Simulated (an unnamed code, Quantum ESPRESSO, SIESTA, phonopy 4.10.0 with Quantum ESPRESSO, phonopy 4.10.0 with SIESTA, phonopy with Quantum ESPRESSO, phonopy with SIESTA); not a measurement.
# RbSrH2I (P4/mmm): what a setting does to phonons from forces

Which setting is enough for the force constants of RbSrH2I (P4/mmm)?

Method: DFT PBEsol, plane waves, GBRV ultrasoft pseudopotentials (first level), in Quantum ESPRESSO 7.5.

Most raw output is cut from this account.

The structure was built from a prototype and need not be the compound's stable phase.

### Step 1. Set-up

Symmetry: P4/mmm, No. 123, tetragonal system. Conventional cell: a = 5.523 Å, b = 5.523 Å, c = 5.523 Å, α = 90.00°, β = 90.00°, γ = 90.00°. Rb has 8 H at 3.91 Å and 4 I at 3.91 Å nearest. Sr has 4 H at 2.76 Å and 2 I at 2.76 Å nearest. H has 2 Sr at 2.76 Å nearest. Nearest to I lie 2 Sr at 2.76 Å and 8 H at 3.91 Å and 4 Rb at 3.91 Å. Farther neighbours and most contacts between anions are not listed.

Coordinates:

```cif
data_structure
_symmetry_space_group_name_H-M 'P4/mmm'
_symmetry_Int_Tables_number 123
_cell_length_a 5.5225
_cell_length_b 5.5225
_cell_length_c 5.5225
_cell_angle_alpha 90.000
_cell_angle_beta 90.000
_cell_angle_gamma 90.000
_cell_volume 168.43
loop_
_atom_site_label
_atom_site_type_symbol
_atom_site_symmetry_multiplicity
_atom_site_Wyckoff_symbol
_atom_site_fract_x
_atom_site_fract_y
_atom_site_fract_z
_atom_site_occupancy
Rb1 Rb 1 a 0.00000 0.00000 0.00000 1
Sr1 Sr 1 d 0.50000 0.50000 0.50000 1
H1 H 2 e 0.50000 0.00000 0.50000 1
I1 I 1 c 0.50000 0.50000 0.00000 1
```

### Step 2. A first look

A cheap run with smearing and empty bands tells whether the crystal has a gap, which sets the smearing width and the k meshes later on.

This step: DFT PBEsol, scalar-relativistic, plane waves, PAW; PAW set soft_1 (unnamed code).

input.yaml reads:

```yaml
crystal:
  lattice:
    - [5.52253333, 0.0, 0.0]
    - [0.0, 5.52253333, 0.0]
    - [0.0, 0.0, 5.52253333]
  atoms:
    - { symbol: Rb, position: [0.0, 0.0, 0.0] }
    - { symbol: Sr, position: [0.5, 0.5, 0.5] }
    - { symbol: H, position: [0.5, 0.0, 0.5] }
    - { symbol: H, position: [0.0, 0.5, 0.5] }
    - { symbol: I, position: [0.5, 0.5, 0.0] }
kpoints:
  mp_grid: { grid: [4, 4, 4] }
hamiltonian:
  xc: pbesol
  pseudopotentials: { kind: paw, paw: { folder: soft_1 }, xc_functional: pbe }
scf:
  occupations: { method: gaussian, width: 0.1 }
output:
  forces: true
  stress: true
  eigenvalues: true
```

Started as:

```
> dft run input.yaml --threads 4 --pin off --max-ram 9216MiB --backend cpu --events-out ev --progress --plain --runs-dir out
```

Run time: 2 s. Hardware: 4 threads of Intel Xeon at 2.70GHz, shared host; peak memory 0.49 GiB; 6.4 s of CPU time.

Numbers from this step:

* pressure: 2.061 GPa
* gap on the k-mesh: 2.140 eV
* volume per atom: 33.69 Å³

A gap of 2.1 eV opens on this mesh, so the crystal is taken as an insulator; the start stands at 2.1 GPa.

### Step 3. The level's own cell, Quantum ESPRESSO PBEsol

A level has its own equilibrium cell, which is sought here; levels that aren't relaxed below take the first one's cell. Plane waves with GBRV ultrasoft potentials: the basis doesn't move with the atoms and converges with the cutoff.

This step: DFT PBEsol, plane waves, GBRV ultrasoft pseudopotentials (Quantum ESPRESSO 7.5).

relax.py reads:

```python
import os
import numpy as np
from ase.io import read, write
from ase.calculators.espresso import Espresso, EspressoProfile
from ase.constraints import FixSymmetry
from ase.optimize import BFGS
from ase.filters import FrechetCellFilter

def calculator(label):
    return Espresso(profile=EspressoProfile(command='mpirun -n 4 pw.x -nk 4', pseudo_dir=os.path.abspath('pseudo')), directory=label,
                    pseudopotentials={'Rb': 'Rb.upf', 'Sr': 'Sr.upf', 'H': 'H.upf', 'I': 'I.upf'}, kpts=(4, 4, 4),
                    input_data=dict(ecutwfc=54.0, ecutrho=324.0, occupations='smearing', smearing='gaussian', degauss=0.002, conv_thr=1e-10,
                                    mixing_beta=0.7, electron_maxstep=200, tprnfor=True, tstress=True, disk_io='none'))

atoms = read('POSCAR')
atoms.set_constraint(FixSymmetry(atoms, symprec=1e-3))
atoms.calc = calculator('relax')
opt = BFGS(FrechetCellFilter(atoms), trajectory='relax.traj')
if not opt.run(fmax=0.002, steps=80):
    raise RuntimeError('relaxation not converged')
print('cell', atoms.cell.cellpar().round(4), 'volume per atom', round(atoms.get_volume() / len(atoms), 4))
```

POSCAR reads:

```
Rb Sr H  I 
 1.0000000000000000
     5.5225333299999999    0.0000000000000000    0.0000000000000000
     0.0000000000000000    5.5225333299999999    0.0000000000000000
     0.0000000000000000    0.0000000000000000    5.5225333299999999
 Rb  Sr  H   I  
   1   1   2   1
Direct
  0.0000000000000000  0.0000000000000000  0.0000000000000000
  0.5000000000000000  0.5000000000000000  0.5000000000000000
  0.5000000000000000  0.0000000000000000  0.5000000000000000
  0.0000000000000000  0.5000000000000000  0.5000000000000000
  0.5000000000000000  0.5000000000000000  0.0000000000000000
```

Started as:

```
> python relax.py
```

Step by step:

```csv
step,energy less that of the first step (eV),volume (Å³)
1,0.0000,168.43
2,-0.1179,169.06
3,-0.5928,171.99
4,-0.8967,174.56
5,-1.0785,176.70
6,-1.1761,178.27
7,-1.2126,178.78
8,-1.2272,178.35
9,-1.2425,176.88
10,-1.2671,173.24
11,-1.3049,166.51
12,-1.3439,157.65
13,-1.3487,156.79
14,-1.3491,157.76
```

```csv
cell as run,before,after,change
a (Å),5.523,4.922,-10.9 %
b (Å),5.523,4.922,-10.9 %
c (Å),5.523,6.512,+17.9 %
volume (Å³/atom),33.69,31.55,-6.3 %
```

Final coordinates:

```xyz
5
Lattice="4.9220 0.0000 0.0000 0.0000 4.9220 0.0000 0.0000 0.0000 6.5118" Properties=species:S:1:pos:R:3 pbc="T T T"
Rb    0.0000    0.0000    0.0000
Sr    2.4610    2.4610    3.2559
H     2.4610    0.0000    3.2559
H     0.0000    2.4610    3.2559
I     2.4610    2.4610    0.0000
```

Worked out from the results:

* volume per atom: 31.55 Å³

The cutoff is raised for this step, since the stress converges more slowly than the forces and a low one would shrink the cell.

### Step 4. Forces on displaced atoms, Quantum ESPRESSO PBEsol (own cell)

At the zone centre all cells move alike, so single atoms of the unit cell are moved, by 0.02 Å along the few directions that symmetry leaves unlike. A plane-wave run of another program serves as the yardstick of the series.

forces.py reads:

```python
import os
import numpy as np
from ase.io import read, write
from ase.calculators.espresso import Espresso, EspressoProfile
from glob import glob

def calculator(label):
    return Espresso(profile=EspressoProfile(command='mpirun -n 4 pw.x -nk 4', pseudo_dir=os.path.abspath('pseudo')), directory=label,
                    pseudopotentials={'Rb': 'Rb.upf', 'Sr': 'Sr.upf', 'H': 'H.upf', 'I': 'I.upf'}, kpts=(4, 4, 4),
                    input_data=dict(ecutwfc=40.0, ecutrho=240.0, occupations='smearing', smearing='gaussian', degauss=0.002, conv_thr=1e-10,
                                    mixing_beta=0.7, electron_maxstep=200, tprnfor=True, tstress=False, disk_io='none'))

forces = []
for name in sorted(glob('POSCAR-*')):
    atoms = read(name, format='vasp')
    atoms.calc = calculator(name.replace('POSCAR', 'disp'))
    forces.append(atoms.get_forces())
    print(name, 'energy', round(atoms.get_potential_energy(), 6), 'eV  largest force', round(float(abs(forces[-1]).max()), 5), 'eV/A', flush=True)
np.save('forces.npy', np.array(forces))
```

POSCAR reads:

```
Rb Sr H  I 
 1.0000000000000000
     4.9220199999999998    0.0000000000000000    0.0000000000000000
     0.0000000000000000    4.9220199999999998    0.0000000000000000
     0.0000000000000000    0.0000000000000000    6.5117870999999985
 Rb  Sr  H   I  
   1   1   2   1
Direct
  0.0000000000000000  0.0000000000000000  0.0000000000000000
  0.5000000000000000  0.5000000000000000  0.4999999999999999
  0.5000000000000000  0.0000000000000000  0.4999999999999999
  0.0000000000000000  0.5000000000000000  0.4999999999999999
  0.5000000000000000  0.5000000000000000  0.0000000000000000
```

displace.py reads:

```python
import phonopy
from phonopy.interface.calculator import read_crystal_structure, write_supercells_with_displacements

cell, info = read_crystal_structure('POSCAR', interface_mode='vasp')
ph = phonopy.Phonopy(cell, supercell_matrix=[1, 1, 1], primitive_matrix='P')
ph.generate_displacements(distance=0.02)
write_supercells_with_displacements('vasp', ph.supercell, ph.supercells_with_displacements)
ph.save('phonopy_disp.yaml')
print(len(ph.supercells_with_displacements), 'displaced supercells of', len(ph.supercell), 'atoms')
```

Started as:

```
> python displace.py
> python forces.py
```

The largest force components lie between 0.026 and 0.065 eV/Å. The forces are taken at 40 Ry, well under the cutoff of the relaxation, so they carry a larger basis error.

### Step 5. From forces to phonons, Quantum ESPRESSO PBEsol (own cell)

Forces over shifts give the constants, symmetry fills in the rest, and the drift of the forces is removed so that the acoustic modes vanish at Γ.

phonons.py reads:

```python
import numpy as np
import phonopy

ph = phonopy.load('phonopy_disp.yaml', produce_fc=False, is_nac=False)
f = np.load('forces.npy')
ph.forces = f - f.mean(axis=1, keepdims=True)
ph.produce_force_constants()
ph.symmetrize_force_constants()
ph.run_qpoints([[0, 0, 0]])
print('THz', np.round(ph.qpoints.frequencies[0], 3))
ph.set_irreps([0, 0, 0], degeneracy_tolerance=0.05)
ph.show_irreps()
```

Started as:

```
> python phonons.py
```

Numbers from this step:

```
highest optical zone-centre mode (no LO-TO term) : 891.5 cm⁻¹
lowest optical zone-centre mode                  : -151.9 cm⁻¹
```

No LO-TO term; unit eigenvectors of the mass-weighted matrix. Modes at Γ, with each element's share of the kinetic energy (negative means imaginary):

```csv
mode,frequency (cm⁻¹),Rb %,Sr %,H %,I %
1,-151.9,0,0,100,0
2,-90.8,67,8,9,16
3,0.0,28,29,1,42
4,0.0,28,29,1,42
5,0.0,28,29,1,42
6,21.7,12,67,3,18
7,21.7,12,67,3,18
8,103.6,59,0,0,40
9,103.6,59,0,0,40
10,133.6,0,59,0,40
11,286.8,5,3,90,2
12,323.5,0,3,97,0
13,323.5,0,3,97,0
14,891.5,0,1,99,0
15,891.5,0,1,99,0
```

Displacements in mode 1 (-151.9 cm⁻¹), the largest set to 1:
```
Rb1  0.00  0.00  0.00
Sr2  0.00  0.00  0.00
H3   0.00  0.00  1.00
H4   0.00  0.00 -1.00
I5   0.00  0.00  0.00
```

Displacements in mode 2 (-90.8 cm⁻¹), the largest set to 1:
```
Rb1  0.00  0.00  0.42
Sr2  0.00  0.00 -0.15
H3   0.00  0.00 -1.00
H4   0.00  0.00 -1.00
I5   0.00  0.00 -0.17
```

The lowest optical mode at Γ is imaginary, 152i cm⁻¹.

### Step 6. Forces on displaced atoms, k mesh 8×8×5

Forces are sums over the zone, so the k mesh is scanned at a fixed cell. Strictly confined atomic orbitals (DZ) keep the basis small; forces then carry an error of the basis and a ripple from the real-space grid.

This step: DFT PBEsol, numerical atomic orbitals (DZ), PseudoDojo norm-conserving pseudopotentials converted to PSML (SIESTA 5.4.2).

forces.py reads:

```python
import os
import numpy as np
from ase.io import read, write
from ase.units import Rydberg
from ase.calculators.siesta import Siesta
from ase.calculators.siesta.parameters import Species
from glob import glob

def calculator(label):
    return Siesta(label='siesta', directory=label, command='mpirun -n 4 siesta < PREFIX.fdf > PREFIX.out', xc='PBEsol', basis_set='DZ',
                  energy_shift=0.002 * Rydberg, mesh_cutoff=800 * Rydberg, spin='non-polarized', pseudo_path=os.path.abspath('pseudo'), symlink_pseudos=True,
                  species=[Species(symbol=e, basis_set='DZ', pseudopotential=e + '.psml') for e in ['Rb', 'Sr', 'H', 'I']],
                  fdf_arguments={'kgrid.MonkhorstPack': ['8 0 0 0.0', '0 8 0 0.0', '0 0 5 0.0'], 'SCF.DM.Tolerance': 1e-6, 'MaxSCFIterations': 200, 'SCF.MustConverge': True,
                                 'ElectronicTemperature': '0.01 eV', 'SCF.Mixer.Weight': 0.2, 'SCF.Mixer.History': 8, 'Diag.ParallelOverK': True,
                                 'Grid.CellSampling': ['0.5 0.5 0.0', '0.5 0.0 0.5', '0.0 0.5 0.5']})

forces = []
for name in sorted(glob('POSCAR-*')):
    atoms = read(name, format='vasp')
    atoms.calc = calculator(name.replace('POSCAR', 'disp'))
    forces.append(atoms.get_forces())
    print(name, 'energy', round(atoms.get_potential_energy(), 6), 'eV  largest force', round(float(abs(forces[-1]).max()), 5), 'eV/A', flush=True)
np.save('forces.npy', np.array(forces))
```

POSCAR is that of step 4.

displace.py is that of step 4.

Started as:

```
> python displace.py
> python forces.py
```

The largest force components lie between 0.035 and 0.14 eV/Å.

### Step 7. From forces to phonons, k mesh 8×8×5

phonons.py is that of step 5.

Started as:

```
> python phonons.py
```

The highest optical mode goes from 891 cm⁻¹ in the first run to 1213 cm⁻¹ in the same cell.

### Step 8. The two compared: Quantum ESPRESSO PBEsol GBRV ultrasoft 40 (own cell) and SIESTA PBEsol DZ, k 8x8x5

Modes are matched by rank at each shared wavevector, so modes of unlike symmetry can be paired where their order differs.

Numbers from this step:

- root-mean-square difference: 139.8 cm⁻¹
- largest difference: 322.0 cm⁻¹

Mode numbers are those of the first run; the acoustic modes at Γ are left out. Frequencies side by side, by row:

```csv
q (reciprocal lattice),mode,Quantum ESPRESSO PBEsol GBRV ultrasoft 40 (own cell) (cm⁻¹),"SIESTA PBEsol DZ, k 8x8x5 (cm⁻¹)"
0 0 0,1,-151.9,-235
0 0 0,2,-90.76,-95.17
0 0 0,6,21.69,15.77
0 0 0,7,21.69,15.77
0 0 0,8,103.6,117.7
0 0 0,9,103.6,117.7
0 0 0,10,133.6,180.3
0 0 0,11,286.8,370.4
0 0 0,12,323.5,370.4
0 0 0,13,323.5,416
0 0 0,14,891.5,1213
0 0 0,15,891.5,1213
```

The largest difference on the solved modes is 322.0 cm⁻¹, 36 % of the first level's highest frequency, between 891 and 1213 cm⁻¹ as paired by rank.

### Step 9. Forces on displaced atoms, k mesh 2×2×1

forces.py: that of step 6 with these lines changed.

```diff
@@ -12,4 +12,4 @@
                   species=[Species(symbol=e, basis_set='DZ', pseudopotential=e + '.psml') for e in ['Rb', 'Sr', 'H', 'I']],
-                  fdf_arguments={'kgrid.MonkhorstPack': ['8 0 0 0.0', '0 8 0 0.0', '0 0 5 0.0'], 'SCF.DM.Tolerance': 1e-6, 'MaxSCFIterations': 200, 'SCF.MustConverge': True,
-                                 'ElectronicTemperature': '0.01 eV', 'SCF.Mixer.Weight': 0.2, 'SCF.Mixer.History': 8, 'Diag.ParallelOverK': True,
+                  fdf_arguments={'kgrid.MonkhorstPack': ['2 0 0 0.0', '0 2 0 0.0', '0 0 1 0.0'], 'SCF.DM.Tolerance': 1e-6, 'MaxSCFIterations': 200, 'SCF.MustConverge': True,
+                                 'ElectronicTemperature': '0.01 eV', 'SCF.Mixer.Weight': 0.2, 'SCF.Mixer.History': 8, 'Diag.ParallelOverK': False,
                                  'Grid.CellSampling': ['0.5 0.5 0.0', '0.5 0.0 0.5', '0.0 0.5 0.5']})
```

POSCAR is that of step 6.

displace.py is that of step 6.

Started as:

```
> python displace.py
> python forces.py
```

The largest force components lie between 0.034 and 0.12 eV/Å.

### Step 10. From forces to phonons, k mesh 2×2×1

phonons.py is that of step 7.

Started as:

```
> python phonons.py
```

The highest optical mode goes from 891 cm⁻¹ in the first run to 1194 cm⁻¹ in the same cell.

### Step 11. The two compared: Quantum ESPRESSO PBEsol GBRV ultrasoft 40 (own cell) and SIESTA PBEsol DZ, k 2x2x1

Modes are paired by rank here, not by symmetry.

Numbers from this step:

| Quantity | Value |
| --- | --- |
| root-mean-square difference | 133.1 cm⁻¹ |
| largest difference | 302.4 cm⁻¹ |

Mode numbers are those of the first run; the acoustic modes at Γ are left out. Frequencies side by side, by row:

```csv
q (reciprocal lattice),mode,Quantum ESPRESSO PBEsol GBRV ultrasoft 40 (own cell) (cm⁻¹),"SIESTA PBEsol DZ, k 2x2x1 (cm⁻¹)"
0 0 0,1,-151.9,-215.2
0 0 0,2,-90.76,-111.8
0 0 0,6,21.69,-78.34
0 0 0,7,21.69,-78.34
0 0 0,8,103.6,111.8
0 0 0,9,103.6,111.8
0 0 0,10,133.6,175.5
0 0 0,11,286.8,280.6
0 0 0,12,323.5,280.6
0 0 0,13,323.5,360.5
0 0 0,14,891.5,1194
0 0 0,15,891.5,1194
```

The largest difference on the solved modes is 302.4 cm⁻¹, 34 % of the first level's highest frequency, between 891 and 1194 cm⁻¹ as paired by rank.

### Step 12. Displaced cells, k mesh 3×3×2

forces.py: that of step 9 with these lines changed.

```diff
@@ -12,4 +12,4 @@
                   species=[Species(symbol=e, basis_set='DZ', pseudopotential=e + '.psml') for e in ['Rb', 'Sr', 'H', 'I']],
-                  fdf_arguments={'kgrid.MonkhorstPack': ['2 0 0 0.0', '0 2 0 0.0', '0 0 1 0.0'], 'SCF.DM.Tolerance': 1e-6, 'MaxSCFIterations': 200, 'SCF.MustConverge': True,
-                                 'ElectronicTemperature': '0.01 eV', 'SCF.Mixer.Weight': 0.2, 'SCF.Mixer.History': 8, 'Diag.ParallelOverK': False,
+                  fdf_arguments={'kgrid.MonkhorstPack': ['3 0 0 0.0', '0 3 0 0.0', '0 0 2 0.0'], 'SCF.DM.Tolerance': 1e-6, 'MaxSCFIterations': 200, 'SCF.MustConverge': True,
+                                 'ElectronicTemperature': '0.01 eV', 'SCF.Mixer.Weight': 0.2, 'SCF.Mixer.History': 8, 'Diag.ParallelOverK': True,
                                  'Grid.CellSampling': ['0.5 0.5 0.0', '0.5 0.0 0.5', '0.0 0.5 0.5']})
```

POSCAR is that of step 9.

displace.py is that of step 9.

Started as:

```
> python displace.py
> python forces.py
```

The largest force components lie between 0.035 and 0.14 eV/Å.

### Step 13. From forces to phonons, k mesh 3×3×2

phonons.py is that of step 10.

Started as:

```
> python phonons.py
```

The highest optical mode goes from 891 cm⁻¹ in the first run to 1211 cm⁻¹ in the same cell.

### Step 14. The two compared: Quantum ESPRESSO PBEsol GBRV ultrasoft 40 (own cell) and SIESTA PBEsol DZ, k 3x3x2

Numbers from this step:

| Property | Result |
| --- | --- |
| root-mean-square difference | 139.2 cm⁻¹ |
| largest difference | 319.8 cm⁻¹ |

Mode numbers are those of the first run; the acoustic modes at Γ are left out. Frequencies side by side, by row:

```csv
q (reciprocal lattice),mode,Quantum ESPRESSO PBEsol GBRV ultrasoft 40 (own cell) (cm⁻¹),"SIESTA PBEsol DZ, k 3x3x2 (cm⁻¹)"
0 0 0,1,-151.9,-230.9
0 0 0,2,-90.76,-95.32
0 0 0,6,21.69,14.39
0 0 0,7,21.69,14.39
0 0 0,8,103.6,117.5
0 0 0,9,103.6,117.5
0 0 0,10,133.6,180.8
0 0 0,11,286.8,370.8
0 0 0,12,323.5,370.8
0 0 0,13,323.5,422.1
0 0 0,14,891.5,1211
0 0 0,15,891.5,1211
```

The largest difference on the solved modes is 319.8 cm⁻¹, 36 % of the first level's highest frequency, between 891 and 1211 cm⁻¹ as paired by rank.

### Step 15. Displaced cells, k mesh 4×4×3

forces.py: that of step 12 with these lines changed.

```diff
@@ -12,3 +12,3 @@
                   species=[Species(symbol=e, basis_set='DZ', pseudopotential=e + '.psml') for e in ['Rb', 'Sr', 'H', 'I']],
-                  fdf_arguments={'kgrid.MonkhorstPack': ['3 0 0 0.0', '0 3 0 0.0', '0 0 2 0.0'], 'SCF.DM.Tolerance': 1e-6, 'MaxSCFIterations': 200, 'SCF.MustConverge': True,
+                  fdf_arguments={'kgrid.MonkhorstPack': ['4 0 0 0.0', '0 4 0 0.0', '0 0 3 0.0'], 'SCF.DM.Tolerance': 1e-6, 'MaxSCFIterations': 200, 'SCF.MustConverge': True,
                                  'ElectronicTemperature': '0.01 eV', 'SCF.Mixer.Weight': 0.2, 'SCF.Mixer.History': 8, 'Diag.ParallelOverK': True,
```

POSCAR is that of step 12.

displace.py is that of step 12.

Started as:

```
> python displace.py
> python forces.py
```

The largest force components lie between 0.035 and 0.14 eV/Å.

### Step 16. Force constants by phonopy, k mesh 4×4×3

phonons.py is that of step 13.

Started as:

```
> python phonons.py
```

The highest optical mode goes from 891 cm⁻¹ in the first run to 1214 cm⁻¹ in the same cell.

### Step 17. The two compared: Quantum ESPRESSO PBEsol GBRV ultrasoft 40 (own cell) and SIESTA PBEsol DZ, k 4x4x3

Numbers from this step:

* root-mean-square difference: 139.9 cm⁻¹
* largest difference: 322.2 cm⁻¹

Mode numbers are those of the first run; the acoustic modes at Γ are left out. Frequencies side by side, by row:

```csv
q (reciprocal lattice),mode,Quantum ESPRESSO PBEsol GBRV ultrasoft 40 (own cell) (cm⁻¹),"SIESTA PBEsol DZ, k 4x4x3 (cm⁻¹)"
0 0 0,1,-151.9,-233.8
0 0 0,2,-90.76,-96.56
0 0 0,6,21.69,16.11
0 0 0,7,21.69,16.11
0 0 0,8,103.6,117.7
0 0 0,9,103.6,117.7
0 0 0,10,133.6,180.1
0 0 0,11,286.8,372.4
0 0 0,12,323.5,372.4
0 0 0,13,323.5,413.6
0 0 0,14,891.5,1214
0 0 0,15,891.5,1214
```

The largest difference on the solved modes is 322.2 cm⁻¹, 36 % of the first level's highest frequency, between 891 and 1214 cm⁻¹ as paired by rank.

(Part 1 of 2 ends here.)

[Host names and launcher messages were left out of these logs when they were recorded.]

[Logs are printed without paths, hosts, clocks, repeated set-up lines and the standing remarks that a program may print on its own settings, such as how far it seeks lower states.]

[Hosts, paths, dates, database ids (printed as entryN), source tags and the programs' standing remarks are cut or masked in the printed files.]
